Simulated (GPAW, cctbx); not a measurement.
# How far are the atoms of CaO from free atoms?

Aim: compute the bonding part of the density of CaO, find which reflections carry it, and see how it biases an ordinary refinement.

The structure was built from the rock-salt structure type, with a starting volume within about 10 % of a database entry's, and then relaxed; it need not be the stable form. All numbers below are calculated.

**1. Relax the structure**

The density hangs on the geometry, so cell and atoms are relaxed first, with the symmetry held. The cutoff is set higher than for the density because stress converges slowly with plane waves.

Settings: GPAW 26.7.0, PBE, 900 eV, 5×5×5 k-points, Fermi–Dirac width 0.05 eV, BFGS to 0.03 eV/Å.

```text
cell
1.0
     0.000000000    2.453053570    2.453053570
     2.453053570    0.000000000    2.453053570
     2.453053570    2.453053570    0.000000000
Ca O
1 1
Direct
0.000000000 0.000000000 0.000000000
0.500000000 0.500000000 0.500000000
```

```console
$ OMP_NUM_THREADS=1 mpirun -n 4 gpaw python run.py > gpaw.log
```

```text
BFGS:    0      -13.102601        0.357673
BFGS:    1      -13.107613        0.292673
BFGS:    2      -13.117289        0.015398
cell  3.4207 3.4207 3.4207  60.00 60.00 60.00
volume 28.303 A^3, largest force 0.000 eV/A, largest stress 0.17 GPa
```

After 2 steps the volume has changed by -4.1 % and the energy by -0.015 eV; the largest stress left is 0.17 GPa. It took 9.2 s on 4 cores of Arm Neoverse V1 (shared host), peak memory 0.63 GiB.

Relaxed structure: Fm-3m (no. 225), a = 4.8376 Å, b = 4.8376 Å, c = 4.8376 Å, α = 90.00°, β = 90.00°, γ = 90.00°.

```
atom  mult.    x  y  z
 Ca1      4    0  0  0
  O1      4  1/2  0  0
```

**2. The all-electron density**

X-rays see the whole electron density, so the PAW density is rebuilt with its core regions. Subtracting spherical free atoms from the same code cancels the cores and leaves the deformation density Δρ, the part due to bonding.

Settings: PBE, 550 eV, 7×7×7 k-points, Fermi–Dirac width 0.05 eV; primitive cell of 2 atoms.

```console
$ OMP_NUM_THREADS=1 mpirun -n 4 gpaw python run.py > gpaw.log
```

```text
|iter:   1|       0s |  -14.035262 | +0.39 |       |
|iter:   2|       0s |  -13.692589 | -1.24 | -0.96 |
|iter:   3|       0s |  -12.925864 | -0.36 | -1.02 |
...
|iter:   8|       1s |  -12.920273c| -5.80 | -3.70 |
|iter:   9|       1s |  -12.920273c| -6.43 | -4.28c|
|iter:  10|       1s |  -12.920273c| -7.85c| -4.85c|
```

```text
grid (40, 40, 40)  electrons 28.000  moved by bonding 0.554 e
deformation density beyond 0.5 A of the nuclei: max 0.150, min -0.055 e/A^3
atom        x       y       z   Voronoi charge  moment
Ca1    0.0000  0.0000  0.0000      0.319       0.00
O 2    0.5000  0.5000  0.5000     -0.319       0.00
mean inner potential of superposed free atoms 19.268 V
total magnetic moment 0.000 muB
```

Deformation density in a plane through the shortest contact of the Ca atom at the origin, in 0.01 e/Å³ (clipped at ±99); x from -1.6 to 4.0 Å, y from 2.4 down to -2.4 Å:

```text
  2   2  10  11   .   .  14   6   1   6   .   .   4   2   2  10
 -1   0   7  13   .  12  10   3  -1   1   1   .   4  -1   0   8
 -4  -3   0   7  10   9   4  -1  -4  -3   0   2  -2  -4  -3   1
 -3  -4  -3  -1   2   1  -2  -4  -4  -2   1   2   0  -3  -4  -3
  1  -3  -4  -2   2   1  -3  -4  -1   4   9  10   7   1  -3  -4
  8   0  -1   4   .   0   2  -1   3  10  11   .  14   7   0  -1
 10   2   2   4   .   .   6   1   6  14   .   .  11  10   2   2
  8   0  -1   3   .   0   2  -1   3  10  11   .  14   7   0  -1
  1  -3  -4  -1   2   1  -3  -4  -1   4   9  10   7   1  -3  -4
 -3  -4  -3  -1   2   1  -2  -4  -4  -2   1   2   0  -3  -4  -3
 -4  -3   1   7  10   9   4  -1  -4  -3   0   2  -2  -4  -3   1
 -1   0   7  13   .  12  10   3  -1   1   1   .   3  -1   0   8
  2   2  10  11   .   .  14   6   1   6   .   .   4   2   2  10
```

Atoms in or within 0.15 Å of the plane: Ca (2.4, 2.4), Ca (2.4, -2.4), Ca (0.0, 0.0), O (2.4, 0.0), O (0.0, 2.4), O (0.0, -2.4) Å. Dots mark points within about 0.45 Å of a nucleus; large values next to them are atomic features.

O gains most (-0.32 e) and Ca loses most (+0.32 e), as electronegativity suggests. Such charges fall far short of formal ones, since overlapping free atoms already put density on their neighbours. Along the shortest contact from the Ca atom at the map's origin, Ca–O at 2.42 Å, Δρ is +0.02 e/Å³ at the midpoint and highest, +0.14, 1.80 Å from Ca (points within 0.5 Å of a nucleus left out): little piles up between the atoms, as in an ionic contact (the run has a band gap). Point values carry grid noise of about 0.01 e/Å³. The run needed 10 iterations, 5.1 s.

**3. Structure factors**

The Fourier components of Δρ, added to those of the free atoms, give the static X-ray structure factors; the Mott–Bethe relation turns them into the Fourier components V of the potential that fast electrons feel.

```text
static structure factors of the conventional cell: F in electrons, V (Mott-Bethe) in volts
   h  k  l      d  |F| table  |F| free   |F| DFT   change   |V| free  |V| DFT  change %
   1  1  1  2.7930    35.625    35.801    34.655   -1.146     3.853    4.215      9.4
   0  2  0  2.4188    78.516    78.373    80.067    1.694     7.965    7.564     -5.0
   0  2  2  1.7103    64.335    64.308    64.508    0.200     5.648    5.625     -0.4
   1  3  1  1.4586    28.692    28.752    28.853    0.101     1.658    1.649     -0.5
   2  2  2  1.3965    55.320    55.384    55.187   -0.197     4.470    4.486      0.3
   0  4  0  1.2094    49.280    49.385    49.272   -0.113     3.708    3.715      0.2
   1  3  3  1.1098    25.001    25.010    25.012    0.003     1.146    1.146     -0.0
   0  4  2  1.0817    45.083    45.184    45.028   -0.156     3.165    3.173      0.2
   2  4  2  0.9875    42.060    42.131    41.985   -0.146     2.758    2.764      0.2
   3  3  3  0.9310    22.965    22.909    22.863   -0.046     0.880    0.882      0.2
   1  5  1  0.9310    22.965    22.909    22.890   -0.020     0.880    0.881      0.1
```

The largest X-ray change is +1.69 e on 020, 2.2 % of |F|. For electrons V goes as (Z − F)/g², so a change of F counts against Z − F, which is small at low angle and wherever the atoms' terms cancel: |V| of 111 moves by +9.4 % (3.85 to 4.21 V) against -3.2 % in |F|. The last three rows change by 0.15 e or less, against 1.69 e at the top: the effect is concentrated at low angle. The tabulated Hartree–Fock atoms differ from the free DFT atoms by up to 0.18 e, so the choice of reference atom matters too.

**4. Which functional?**

The same geometry is run with other functionals, to see whether the bonding signal is larger than the spread between approximations. Free atoms are LDA for LDA and PBE otherwise, meta-GGAs and hybrids keep PBE cores; hybrids take a coarser mesh, so PBE is repeated on it.

```csv
run,ΔF 020 (e),ΔF 111 (e),ΔF 022 (e),q(O) (e),moved (e),time
PBE,+1.694,-1.146,+0.200,-0.319,0.554,5.1 s
LDA,+1.595,-1.083,+0.168,-0.303,0.527,4.7 s
revPBE,+1.750,-1.167,+0.221,-0.327,0.574,5.1 s
r2SCAN,+1.756,-1.284,+0.206,-0.355,0.593,7.2 s
HSE06 4×4×4,+1.754,-1.328,+0.195,-0.370,0.594,3.4 min
PBE 4×4×4,+1.698,-1.149,+0.200,-0.320,0.555,5 s
PBE 300 eV,+1.395,-0.882,-0.177,-0.300,0.662,4.6 s
PBE 750 eV,+1.699,-1.151,+0.208,-0.320,0.556,7.2 s
PBE 3×3×3,+1.713,-1.162,+0.201,-0.323,0.560,5.2 s
PBE width 1.2 (unsound),+1.585,-0.941,+0.240,-0.257,0.499,7.7 s
```

At the base's settings ΔF(020) spans +1.595 to +1.756 e, a spread of 10 % of the PBE value; over the three listed reflections the spread is at most 26 %, so the sign holds and the size hangs on the functional. Like for like on the coarse mesh, ΔF(020) goes from +1.698 e (PBE) to +1.754 e (HSE06), at 41 times the time; the mesh alone moves PBE by +0.004 e. The run marked unsound (smearing far too wide) misses ΔF(020) by 0.109 e. The hybrid runs use crystal symmetry and a single coarse mesh, with no separate check of either. Times are from shared hosts.

**5. What a spherical-atom refinement makes of it**

Routine crystallography fits spherical atoms. To see the bias, intensities are simulated from tabulated atoms plus the DFT change ΔF, so that bonding alone can misfit (1836 reflections of the full sphere, merged to the counts below, to 0.4 Å, 1 % proportional noise plus counting noise, assumed isotropic U as listed, Δρ smeared by the mean U) and refined with cctbx over different ranges.

| range | data | R1 | GooF | U Ca1 (true 0.0077) | U O1 (true 0.01) | largest shift (Å) | Δρ max, min (e/Å³) |
| --- | --- | --- | --- | --- | --- | --- | --- |
| all data | 71 | 0.0046 | 2.09 | 0.0077 | 0.0100 | 0.0000 | 0.15, -0.08 |
| low resolution, d > 0.84 | 12 | 0.0074 | 4.75 | 0.0078 | 0.0102 | 0.0000 | 0.14, -0.05 |
| high order, d < 0.75 | 55 | 0.0027 | 1.10 | 0.0077 | 0.0100 | 0.0000 | 0.08, -0.04 |
| occupancies free, d > 0.7 | 18 | 0.0057 | 3.39 | 0.0077 | 0.0109 | 0.0000 | 0.08, -0.06 |

With all data GooF is 2.09, so the misfit of spherical atoms stands above the noise; the top residual peak lies 0.00 Å from O and 2.42 Å from Ca, on the atom. No U is off by more than 3 s.u. at low resolution. Symmetry fixes every coordinate, so the shifts are zero by construction. With Ca1 held at 1 and the scale free, the other occupancies refine to O1 1.021(0.009), within three s.u. of full.

**6. Answer**

Bonding moves 0.55 e in the primitive cell of CaO and changes the structure factors of the conventional cell in the table above by at most 1.69 e (020, 2.2 %), and among reflections above 2 % of the strongest by up to 3.2 % (111). The shortest bond, Ca–O, has Δρ = +0.02 e/Å³ at its midpoint, which with the charge transfer marks a mainly ionic contact. At the base's settings ΔF(020) spans +1.595 to +1.756 e, a spread of 10 % of the PBE value; over the three listed reflections the spread is at most 26 %, so the sign holds and the size hangs on the functional. With all data GooF is 2.09, so the misfit of spherical atoms stands above the noise. Limits: static density, frozen cores, no spin–orbit coupling.

[Outputs are excerpts: Python notices, other lines and further rows are left out; steps that failed or that the build refused (PBEsol, TPSS) are not shown.]

[Logs are printed without paths, hosts, clocks, repeated set-up lines and the standing remarks that a program may print on its own settings, such as how far it seeks lower states.]
